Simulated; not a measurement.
**A hypothetical structure for TaTiSe2S2**

Starting from a made-up structure for TaTiSe2S2, the aim is the relaxed cell, its shortest contacts and, where a second run follows, its electronic structure.

Program: an electronic-structure code. Level of theory: DFT, PBE, plane-wave PAW, files of the set soft_1, scalar-relativistic, no spin, cell and ions relaxed at zero pressure; PAW set soft_1, in the first sound run; inputs show where later runs differ. Results are calculated unless marked as measured.

## (1) Starting point

The structure is trigonal, space group R3m (No. 160). The conventional cell has a = 3.389 Å, b = 3.389 Å, c = 38.649 Å, α = 90.00°, β = 90.00°, γ = 120.00°. Nearest to Ta lie 6 S at 2.49 to 2.54 Å. Nearest to Se lie 3 Ti at 2.56 Å. Nearest to Se lie 3 Ti at 2.53 Å. Ti has 6 Se at 2.53 to 2.56 Å nearest. Nearest to S lie 3 Ta at 2.54 Å. Nearest to S lie 3 Ta at 2.49 Å. Farther neighbours and most contacts between anions are not listed.

## (2) Relaxing cell and atoms

The guessed cell has no reason to be at equilibrium. It is relaxed with the atoms, within the space group of the guess.

input.yaml

```yaml
crystal:
  lattice:
    - [1.6945, 0.978320031, 12.883]
    - [-1.6945, 0.978320031, 12.883]
    - [0.0, -1.956640062, 12.883]
  atoms:
    - { symbol: Ta, position: [0.082399993, 0.082399993, 0.082399993] }
    - { symbol: Se, position: [0.625933327, 0.625933327, 0.625933327] }
    - { symbol: Se, position: [0.542033327, 0.542033327, 0.542033327] }
    - { symbol: Ti, position: [0.91666666, 0.91666666, 0.91666666] }
    - { symbol: S, position: [0.79116666, 0.79116666, 0.79116666] }
    - { symbol: S, position: [0.375933327, 0.375933327, 0.375933327] }
kpoints:
  mp_grid: { grid: [9, 9, 9] }
scf:
  occupations: { method: fermi_dirac, width: 0.05 }
hamiltonian:
  xc: pbe
  pseudopotentials: { kind: paw, paw: { folder: soft_1 } }
relax:
  f_tol: 0.015
  max_steps: 70
  cell: {}
output:
  forces: true
  stress: true
```

Run with:

```bash
dft run input.yaml --threads 4 --pin off --max-ram 10240MiB --backend cpu --events-out ev --progress --plain --runs-dir out
```

Numbers of over 12 decimals in the logs are rounded to 6 here.

Output:

```text
basis.fft_grid_basis auto: the FFT boxes are laid along the combinations [[1, 0, -1], [0, 1, -1], [0, 0, 1]] of the cell's own vectors, 3.389, 3.389 and 13.031 Å long. The dense box has 24×24×90 points. Along the cell's own vectors, as sized, it would have 90×90×90, 14.06 times as many. Of the 6 symmetry operations that the crystal satisfies within crystal.symmetry.tolerance (time reversal apart; of a slab, those tha [...]
Engine: dft, aarch64-unknown-linux-gnu
Pseudopotentials: kind: paw
Pseudopotential: Ta, paw, valence charge 13, recommended cutoff 420 eV (normal), soft_1/Ta.paw
Pseudopotential: Se, paw, valence charge 16, recommended cutoff 420 eV (normal), soft_1/Se.paw
Pseudopotential: Ti, paw, valence charge 12, recommended cutoff 420 eV (normal), soft_1/Ti.paw
Pseudopotential: S, paw, valence charge 6, recommended cutoff 420 eV (normal), soft_1/S.paw
Functional definition: PBE
  parameter kappa = 0.804
  parameter beta = 0.066725
  exchange = pbe_x(kappa = kappa, mu = beta*pi^2/3)
  correlation = pbe_c(beta = beta)
Crystal: 6 atoms, lattice volume = 128.142 Å³
Basis set: ecut = 420 eV, 2521 PW (Γ), FFT grids on a1−a3, a2−a3, a3, exchange–correlation on 48×48×180 points (8 copies of the dense FFT grid, shifted against one another)
Bands: 42, of which v1, the nominal top of the filled ones, is band 35 counted from 1 (34 counted from 0)
Symmetry: 6 space group operations
Space group: R3m (ITA 160), of the structure as read, at distance tolerance 5.0e-5 Å
k-points: 85 of 729 (time reversal used)
Non-local potential: Ta, projectors of the file, l = 0: 3, l = 1: 2, l = 2: 2, l = 3: 1
Non-local potential: Se, projectors of the file, l = 0: 2, l = 1: 2, l = 2: 3, l = 3: 1
Non-local potential: Ti, projectors of the file, l = 0: 3, l = 1: 2, l = 2: 3, l = 3: 1
Non-local potential: S, projectors of the file, l = 0: 2, l = 1: 2, l = 2: 1
PAW form: soft (Blöchl's): semilocal exchange-correlation on the pseudo side does not see the compensation charge
PAW one-centre angular grid: Ta, 590 points (default); XC on 64 Gauss nodes
PAW one-centre angular grid: Se, 590 points (default); XC on 64 Gauss nodes
PAW one-centre angular grid: Ti, 590 points (default); XC on 64 Gauss nodes
PAW one-centre angular grid: S, 110 points (default); XC on 64 Gauss nodes
Initial density: superposition of atomic densities (chi_scale 0.1, normalization cell), built separately for each of the 2 bonded fragments (scf.initial_density.interfragment_charge_transfer: auto; true builds it for the cell as a whole; a typed value also counts as a typed key of the start: scf.initial_density.chi_scale says what that changes, if anything)
Initial wavefunctions: pseudopotential atomic-orbital guess
Functional: x = pbe(κ = 0.804, μ = 0.219515), c = pbe(β = 0.066725)
SCF iter   1: F=—  HF=-25190.832572 eV  |F-HF|=—  |Δ(HF+E_count)|=         —  Δρ=2.00e-1  dr2=1.72e2  ethr=3.10e-3  ⟨swp⟩=7.4  Hψ=15218  notcnv=0
preconditioner: auto → LDOS  [metal: Δε(μ)=0.032 eV  Ē_g=6.602 eV  σ=0.050 eV  W_gap=0.16  n_scr=40 (ndim 8)  ℏωp=18.8 eV  f_vac=0.019  D(μ)=2.49/eV (n_scr^D=6)  β→1.0]
SCF iter   2: F=—  HF=-25190.534274 eV  |F-HF|=—  |Δ(HF+E_count)|=   2.98e-1  Δρ=1.32e-1  dr2=5.22e1  ethr=3.10e-3  ⟨swp⟩=5.6  Hψ=10199  notcnv=0  defer=69
SCF iter   3: F=—  HF=-25190.735966 eV  |F-HF|=—  |Δ(HF+E_count)|=   2.02e-1  Δρ=1.13e-1  dr2=1.28e2  ethr=3.10e-3  ⟨swp⟩=4.7  Hψ=9573  notcnv=0  defer=128  recentre
SCF iter   4: F=—  HF=-25184.136150 eV  |F-HF|=—  |Δ(HF+E_count)|=    6.60e0  Δρ=8.22e-2  dr2=1.80e1  ethr=3.10e-3  ⟨swp⟩=4.4  Hψ=7479  notcnv=0  defer=86
SCF iter   5: F=—  HF=-25181.498207 eV  |F-HF|=—  |Δ(HF+E_count)|=    2.64e0  Δρ=3.05e-2  dr2=2.39e0  ethr=3.10e-3  ⟨swp⟩=3.8  Hψ=7678  notcnv=0  defer=138
SCF iter   6: F=—  HF=-25181.263049 eV  |F-HF|=—  |Δ(HF+E_count)|=   2.35e-1  Δρ=9.47e-3  dr2=2.22e-1  ethr=3.10e-3  ⟨swp⟩=3.2  Hψ=6581  notcnv=0  defer=128
SCF iter   7: F=—  HF=-25181.264124 eV  |F-HF|=—  |Δ(HF+E_count)|=   1.07e-3  Δρ=1.26e-2  dr2=4.29e-1  ethr=3.22e-4  ⟨swp⟩=3.0  Hψ=4941  notcnv=0  defer=108
SCF iter   8: F=—  HF=-25181.228917 eV  |F-HF|=—  |Δ(HF+E_count)|=   3.52e-2  Δρ=3.89e-3  dr2=3.72e-2  ethr=3.22e-4  ⟨swp⟩=2.4  Hψ=4365  notcnv=0  defer=108
SCF iter   9: F=—  HF=-25181.226538 eV  |F-HF|=—  |Δ(HF+E_count)|=   2.38e-3  Δρ=3.09e-3  dr2=2.27e-2  ethr=5.39e-5  ⟨swp⟩=1.5  Hψ=3675  notcnv=0  defer=95
SCF iter  10: F=—  HF=-25181.223944 eV  |F-HF|=—  |Δ(HF+E_count)|=   2.59e-3  Δρ=1.18e-3  dr2=3.90e-3  ethr=3.29e-5  ⟨swp⟩=2.0  Hψ=4262  notcnv=0  defer=94
SCF iter  11: F=—  HF=-25181.223560 eV  |F-HF|=—  |Δ(HF+E_count)|=   3.84e-4  Δρ=8.37e-5  dr2=1.58e-5  ethr=5.66e-6  ⟨swp⟩=2.0  Hψ=3856  notcnv=0  defer=94
SCF iter  12: F=—  HF=-25181.223514 eV  |F-HF|=—  |Δ(HF+E_count)|=   4.60e-5  Δρ=2.37e-5  dr2=1.04e-6  ethr=2.29e-8  ⟨swp⟩=2.3  Hψ=6407  notcnv=0  defer=94
SCF iter  13: F=—  HF=-25181.223514 eV  |F-HF|=—  |Δ(HF+E_count)|=   2.01e-7  Δρ=8.42e-6  dr2=1.03e-7  ethr=1.51e-9  ⟨swp⟩=2.0  Hψ=6246  notcnv=0  defer=94
SCF iter  14: F=-25181.223514 eV  HF=-25181.223514 eV  |F-HF|=4.14e-9  |Δ(HF+E_count)|=   1.28e-8  Δρ=2.59e-6  dr2=9.09e-9  ethr=1.45e-10  ⟨swp⟩=5.0  Hψ=12012  notcnv=0
SCF 1 converged in 14 iterations: F = -25181.223514 eV  dr2 = 9.09e-9
  greatest PAW one-centre occupation: 1.000 electrons in one spin orbital (limit 2), on the Se atom at site 2 (counted from 0), in its partial waves of l = 2
relax step   1: F+E_penalty+E_count = -25181.22351384 eV  Δ(F+E_penalty+E_count) = +0.000e0 eV  max|allowed force component| = 1.228e0 eV/Å  Δτ_max = 0.0000 Å  P = +0.474 GPa  Ω = 128.142 Å³  (14 SCF iters, dr2 threshold 1.00e-7 eV, accepted)
Crystal: 6 atoms, lattice volume = 136.866 Å³
Basis set: ecut = 420 eV, 2665 PW (Γ), FFT grids on a1−a3, a2−a3, a3, exchange–correlation on 48×48×180 points (8 copies of the dense FFT grid, shifted against one another)
Initial density: handed on by an earlier stage of this run
Initial wavefunctions: those handed on with the density
iter 1 solved again at ethr=2.21e-3 eV; its pass at ethr=3.10e-3 eV (dr2=1.52e0 eV) is discarded
SCF iter   1: F=—  HF=-25181.354320 eV  |F-HF|=—  |Δ(HF+E_count)|=         —  Δρ=1.13e-2  dr2=1.52e0  ethr=2.21e-3  ⟨swp⟩=1.1  Hψ=18715  notcnv=0
preconditioner: auto → LDOS  [metal: Δε(μ)=0.007 eV  Ē_g=7.366 eV  σ=0.050 eV  W_gap=0.04  n_scr=40 (ndim 8)  ℏωp=18.2 eV  f_vac=0.110  D(μ)=4.80/eV (n_scr^D=46)  β→1.0]
SCF iter   2: F=—  HF=-25181.275395 eV  |F-HF|=—  |Δ(HF+E_count)|=   7.89e-2  Δρ=1.05e-2  dr2=3.93e-1  ethr=2.21e-3  ⟨swp⟩=3.1  Hψ=5519  notcnv=0
[...]
SCF iter   4: F=—  HF=-25181.321143 eV  |F-HF|=—  |Δ(HF+E_count)|=   1.87e-3  Δρ=6.72e-4  dr2=1.01e-3  ethr=2.60e-5  ⟨swp⟩=2.0  Hψ=4699  notcnv=0  defer=90
SCF iter   5: F=—  HF=-25181.321055 eV  |F-HF|=—  |Δ(HF+E_count)|=   8.80e-5  Δρ=1.74e-4  dr2=8.48e-5  ethr=1.47e-6  ⟨swp⟩=2.0  Hψ=5734  notcnv=0  defer=90
SCF iter   6: F=—  HF=-25181.321066 eV  |F-HF|=—  |Δ(HF+E_count)|=   1.16e-5  Δρ=8.13e-5  dr2=2.27e-5  ethr=1.23e-7  ⟨swp⟩=2.0  Hψ=6073  notcnv=0  defer=90
SCF iter   7: F=-25181.321066 eV  HF=-25181.321066 eV  |F-HF|=6.62e-8  |Δ(HF+E_count)|=   1.49e-7  Δρ=1.85e-5  dr2=5.05e-7  ethr=8.70e-10  ⟨swp⟩=4.1  Hψ=15045  notcnv=0
SCF 3 converged in 7 iterations: F = -25181.321066 eV  dr2 = 5.05e-7
relax step   3: F+E_penalty+E_count = -25181.32106599 eV  Δ(F+E_penalty+E_count) = -9.261e-2 eV  max|allowed force component| = 2.547e-1 eV/Å  Δτ_max = 0.0743 Å  P = -0.427 GPa  Ω = 133.203 Å³  energy of the carried Pulay correction = -7.461e-4 eV  (7 SCF iters, dr2 threshold 6.00e-7 eV, accepted)
[...]
relax step   4: F+E_penalty+E_count = -25181.32759545 eV  Δ(F+E_penalty+E_count) = -6.529e-3 eV  max|allowed force component| = 8.567e-2 eV/Å  Δτ_max = 0.0525 Å  P = +0.109 GPa  Ω = 134.214 Å³  energy of the carried Pulay correction = -8.919e-4 eV  (7 SCF iters, dr2 threshold 6.00e-7 eV, accepted)
[...]
relax step   5: F+E_penalty+E_count = -25181.32930177 eV  Δ(F+E_penalty+E_count) = -1.706e-3 eV  max|allowed force component| = 2.850e-2 eV/Å  Δτ_max = 0.0177 Å  P = +0.150 GPa  Ω = 134.958 Å³  energy of the carried Pulay correction = -9.983e-4 eV  (5 SCF iters, dr2 threshold 4.59e-7 eV, accepted)
[...]
relax step   6: F+E_penalty+E_count = -25181.33008871 eV  Δ(F+E_penalty+E_count) = -7.869e-4 eV  max|allowed force component| = 9.965e-3 eV/Å  Δτ_max = 0.0113 Å  P = +0.058 GPa  Ω = 136.010 Å³  energy of the carried Pulay correction = -1.148e-3 eV  (6 SCF iters, dr2 threshold 1.72e-7 eV, accepted)
[...]
relax step   7: F+E_penalty+E_count = -25181.33053847 eV  Δ(F+E_penalty+E_count) = -4.498e-4 eV  max|allowed force component| = 8.437e-3 eV/Å  Δτ_max = 0.0212 Å  P = +0.040 GPa  Ω = 137.751 Å³  energy of the carried Pulay correction = -1.393e-3 eV  (7 SCF iters, dr2 threshold 3.54e-8 eV, accepted)
[...]
relax step   8: F+E_penalty+E_count = -25181.33051903 eV  Δ(F+E_penalty+E_count) = +1.943e-5 eV  max|allowed force component| = 3.772e-3 eV/Å  Δτ_max = 0.0050 Å  P = +0.001 GPa  Ω = 138.179 Å³  energy of the carried Pulay correction = -1.452e-3 eV  (7 SCF iters, dr2 threshold 1.02e-8 eV, accepted)
Basis set: ecut = 420 eV, 2697 PW (Γ), FFT grids on a1−a3, a2−a3, a3, exchange–correlation on 48×48×192 points (8 copies of the dense FFT grid, shifted against one another)
Initial wavefunctions: pseudopotential atomic-orbital guess (no wavefunctions were taken with the density)
iter 1 solved again at ethr=8.96e-7 eV; its pass at ethr=3.10e-3 eV (dr2=6.19e-4 eV) is discarded
SCF iter   1: F=—  HF=-25181.310987 eV  |F-HF|=—  |Δ(HF+E_count)|=         —  Δρ=8.63e-4  dr2=3.35e-5  ethr=8.96e-7  ⟨swp⟩=4.0  Hψ=23724  notcnv=0
preconditioner: auto → LDOS  [insulator: Δε(μ)=0.176 eV  Ē_g=7.348 eV  σ=0.050 eV  W_gap=0.64  n_scr=40 (ndim 8)  ℏωp=18.1 eV  f_vac=0.127  D(μ)=2.42/eV (n_scr^D=6)  ε∞_Penn≈7.1  β→1.0]
SCF iter   2: F=—  HF=-25181.332102 eV  |F-HF|=—  |Δ(HF+E_count)|=   2.11e-2  Δρ=6.09e-5  dr2=2.81e-5  ethr=4.86e-8  ⟨swp⟩=3.0  Hψ=5924  notcnv=0
SCF iter   3: F=—  HF=-25181.332062 eV  |F-HF|=—  |Δ(HF+E_count)|=   4.02e-5  Δρ=6.38e-5  dr2=1.41e-5  ethr=4.08e-8  ⟨swp⟩=2.0  Hψ=4646  notcnv=0
SCF iter   4: F=—  HF=-25181.332094 eV  |F-HF|=—  |Δ(HF+E_count)|=   3.23e-5  Δρ=1.80e-5  dr2=7.15e-7  ethr=2.05e-8  ⟨swp⟩=1.7  Hψ=4032  notcnv=0
SCF iter   5: F=—  HF=-25181.332097 eV  |F-HF|=—  |Δ(HF+E_count)|=   2.89e-6  Δρ=1.51e-5  dr2=6.38e-7  ethr=1.04e-9  ⟨swp⟩=2.0  Hψ=5283  notcnv=0
SCF iter   6: F=—  HF=-25181.332098 eV  |F-HF|=—  |Δ(HF+E_count)|=   1.89e-7  Δρ=3.00e-6  dr2=4.00e-8  ethr=9.25e-10  ⟨swp⟩=1.4  Hψ=3610  notcnv=0
SCF iter   7: F=—  HF=-25181.332098 eV  |F-HF|=—  |Δ(HF+E_count)|=   3.99e-8  Δρ=4.59e-7  dr2=5.81e-10  ethr=5.80e-11  ⟨swp⟩=1.7  Hψ=3774  notcnv=0
SCF iter   8: F=—  HF=-25181.332098 eV  |F-HF|=—  |Δ(HF+E_count)|=   1.17e-9  Δρ=2.10e-7  dr2=2.00e-10  ethr=1.00e-12  ⟨swp⟩=2.0  Hψ=4791  notcnv=0
SCF iter   9: F=-25181.332098 eV  HF=-25181.332098 eV  |F-HF|=7.28e-12  |Δ(HF+E_count)|=  1.82e-11  Δρ=1.03e-7  dr2=1.88e-11  ethr=1.00e-12  ⟨swp⟩=4.0  Hψ=12371  notcnv=0
SCF 9 converged in 9 iterations: F = -25181.332098 eV  dr2 = 1.88e-11
relax step   9: F+E_penalty+E_count = -25181.33209762 eV  Δ(F+E_penalty+E_count) = -1.579e-3 eV  max|allowed force component| = 3.840e-3 eV/Å  Δτ_max = 0.0000 Å  P = +0.002 GPa  Ω = 138.179 Å³  stress off target by 9.78e-3 GPa  SCF on the basis re-selected at this cell (its energy is not comparable with the rows above)  (9 SCF iters)
basis re-selected at this cell: Δ(F+E_penalty+E_count) = -1.579e-3 eV, ΔP = +0.001 GPa vs the last step (what re-selecting the basis moved, of the pressure what is left beyond the Pulay correction that the steps carried, after the strain that the cell walked since its last selection, with what the two solves' SCF thresholds leave and, on support functions, any second-order correction that the steps lacked; it is no measure of the basis error at this ecutwfc). The dense FFT grid was sized anew with the basis: this SCF ran on 24×24×96 points, the steps before it on 24×24×90, so part of this shift can come from that change (see relax.cell in the input reference). [rest of the remark cut]
SCF converged after 9 iterations
Free energy (F): -25181.332098 eV
Harris-Foulkes:  -25181.332098 eV  (|F-HF|=7.28e-12)
Internal energy: -25181.311135 eV  (E = F + TS)
E sigma→0 (E₀):  -25181.321616 eV
Entropy (-TS):   -0.020962 eV (-3.494 meV/atom)
Fermi energy:    8.045910 eV
--- Per-component energies (eV) ---
  E_band       = -1227.273698
  E_kinetic    = 1102.739261
  E_local      = -10908.694025  (includes V_loc(G=0)·N_el)
  E_nonlocal   = -590.574668
  E_hartree    = 5282.421759
  E_xc         = -785.028601
  E_vxc        = -724.698203  (∫ρ·V_xc dr)
  E_paw        = -14823.107801  (= ΣΔE_a)
  E_vpaw       = -670.888827  (= ΣTr[D̂ρ^β])
  E_aug_tail   = -0.000698  (compensation charges beyond the density's cutoff)
  E_ewald      = -4459.066362
  E_smearing   = -0.020962  (= −TS)
  E_closure    = -0.000000  (closes the sum)
  Σ components = -25181.332098   (vs F -25181.332098, Δ=0.00e0)
--- Forces (eV/Å), atoms counted from 1 ---
  atom   1  Ta    -0.00000000     0.00000000     0.00065270
  atom   2  Se     0.00000000    -0.00000000    -0.00298746
  atom   3  Se     0.00000000    -0.00000000    -0.00089464
  atom   4  Ti     0.00000000     0.00000000     0.00384009
  atom   5  S     -0.00000000    -0.00000000    -0.00033701
  atom   6  S      0.00000000     0.00000000    -0.00027259
  max |Σ_I F_I| component: 1.08e-6 eV/Å
--- Stress (GPa, compression-positive) ---
       -0.002492       0.000000       0.000000
        0.000000      -0.002492       0.000000
        0.000000      -0.000000       0.009782
  P = ⅓ Tr σ = 0.0016 GPa (0.016 kbar)
--- Relaxed structure (8 steps of the walk, 8 accepted, 1 SCFs on fresh bases) ---
  F+E_penalty+E_count = -25181.33209762 eV   max|allowed force component| = 3.840e-3 eV/Å   (the final SCF, on the basis selected at the relaxed cell)
  cell:  # Å, volume = 138.1790 Å³
    - [1.717224, 0.991440, 13.526876]
    - [-1.717224, 0.991440, 13.526876]
    - [0, -1.982879, 13.526876]
  atoms:
    - { symbol: Ta, position: [0.083052, 0.083052, 0.083052] }
    - { symbol: Se, position: [0.624069, 0.624069, 0.624069] }
    - { symbol: Se, position: [0.543666, 0.543666, 0.543666] }
    - { symbol: Ti, position: [0.917225, 0.917225, 0.917225] }
    - { symbol: S, position: [0.786933, 0.786933, 0.786933] }
    - { symbol: S, position: [0.379187, 0.379187, 0.379187] }
```

Wall time 91 s (4 threads of Arm Neoverse V2, shared host); peak memory 0.7 GiB.

This run has no spin polarisation although its electron count is odd.

Step by step:

| step | energy less that of the first step (eV) | largest force component (eV/Å) | pressure (GPa) | volume (Å³) |
| --- | --- | --- | --- | --- |
| 1 | 0.0000 | 1.2280 | 0.47 | 128.14 |
| 2 | -0.0049 | 1.0846 | 0.72 | 136.87 |
| 3 | -0.0976 | 0.2547 | -0.43 | 133.20 |
| 4 | -0.1041 | 0.0857 | 0.11 | 134.21 |
| 5 | -0.1058 | 0.0285 | 0.15 | 134.96 |
| 6 | -0.1066 | 0.0100 | 0.06 | 136.01 |
| 7 | -0.1070 | 0.0084 | 0.04 | 137.75 |
| 8 | -0.1070 | 0.0038 | 0.00 | 138.18 |
| 9* | -0.1086 | 0.0038 | 0.00 | 138.18 |

Relaxation steps marked * repeat the geometry before them on a plane-wave basis chosen anew for their cell, so energy and pressure can jump there.

The run keeps the 6 symmetry operations that it works with, so distortions that break them were not tested.

| conventional cell, symmetrised | before | after | change |
| --- | --- | --- | --- |
| a (Å) | 3.389 | 3.434 | +1.3 % |
| b (Å) | 3.389 | 3.434 | +1.3 % |
| c (Å) | 38.649 | 40.581 | +5.0 % |
| volume (Å³/atom) | 21.36 | 23.03 | +7.8 % |

The atoms that moved most (Å, as changes of fractional coordinates times the final cell):

| atom | dx | dy | dz | length |
| --- | --- | --- | --- | --- |
| S5 | 0.000 | 0.000 | -0.172 | 0.172 |
| S6 | 0.000 | 0.000 | 0.132 | 0.132 |
| Se2 | 0.000 | 0.000 | -0.076 | 0.076 |
| Se3 | 0.000 | 0.000 | 0.066 | 0.066 |
| Ta1 | 0.000 | 0.000 | 0.026 | 0.026 |
| Ti4 | 0.000 | 0.000 | 0.023 | 0.023 |

The relaxed structure:

```xyz
6
Lattice="1.7172 0.9914 13.5269 -1.7172 0.9914 13.5269 0.0000 -1.9829 13.5269" Properties=species:S:1:pos:R:3 pbc="T T T"
Ta    0.0000    0.0000    3.3703
Se    0.0000    0.0000   25.3251
Se    0.0000    0.0000   22.0623
Ti    0.0000    0.0000   37.2216
S     0.0000    0.0000   31.9343
S     0.0000    0.0000   15.3876
```

This step gave:

```yaml
free_energy: -25181.3321 eV
energy_at_zero_smearing: -25181.3216 eV
smearing_term_ts: 0.02096 eV
fermi_energy: 8.046 eV
electrons: 69
symmetry_operations: 6
pressure: 0.001599 GPa
```

The shortest distance of each pair, which need not be the same contact before and after:

| pair | guess (Å) | relaxed (Å) |
| --- | --- | --- |
| S–Ta | 2.489 | 2.492 |
| Se–Ti | 2.525 | 2.567 |
| Se–Se | 3.243 | 3.263 |
| Ta–Ta | 3.389 | 3.434 |
| Ti–Ti | 3.389 | 3.434 |

The relaxation ends with a largest force component of 0.0038 eV/Å and a pressure of 0.00 GPa.

[end of part 1 of 2]

[Logs are printed without paths, hosts, clocks, repeated set-up lines and the standing remarks that a program may print on its own settings, such as how far it seeks lower states.]

[Hosts, paths, dates, database ids (printed as entryN), source tags and the programs' standing remarks are cut or masked in the printed files.]
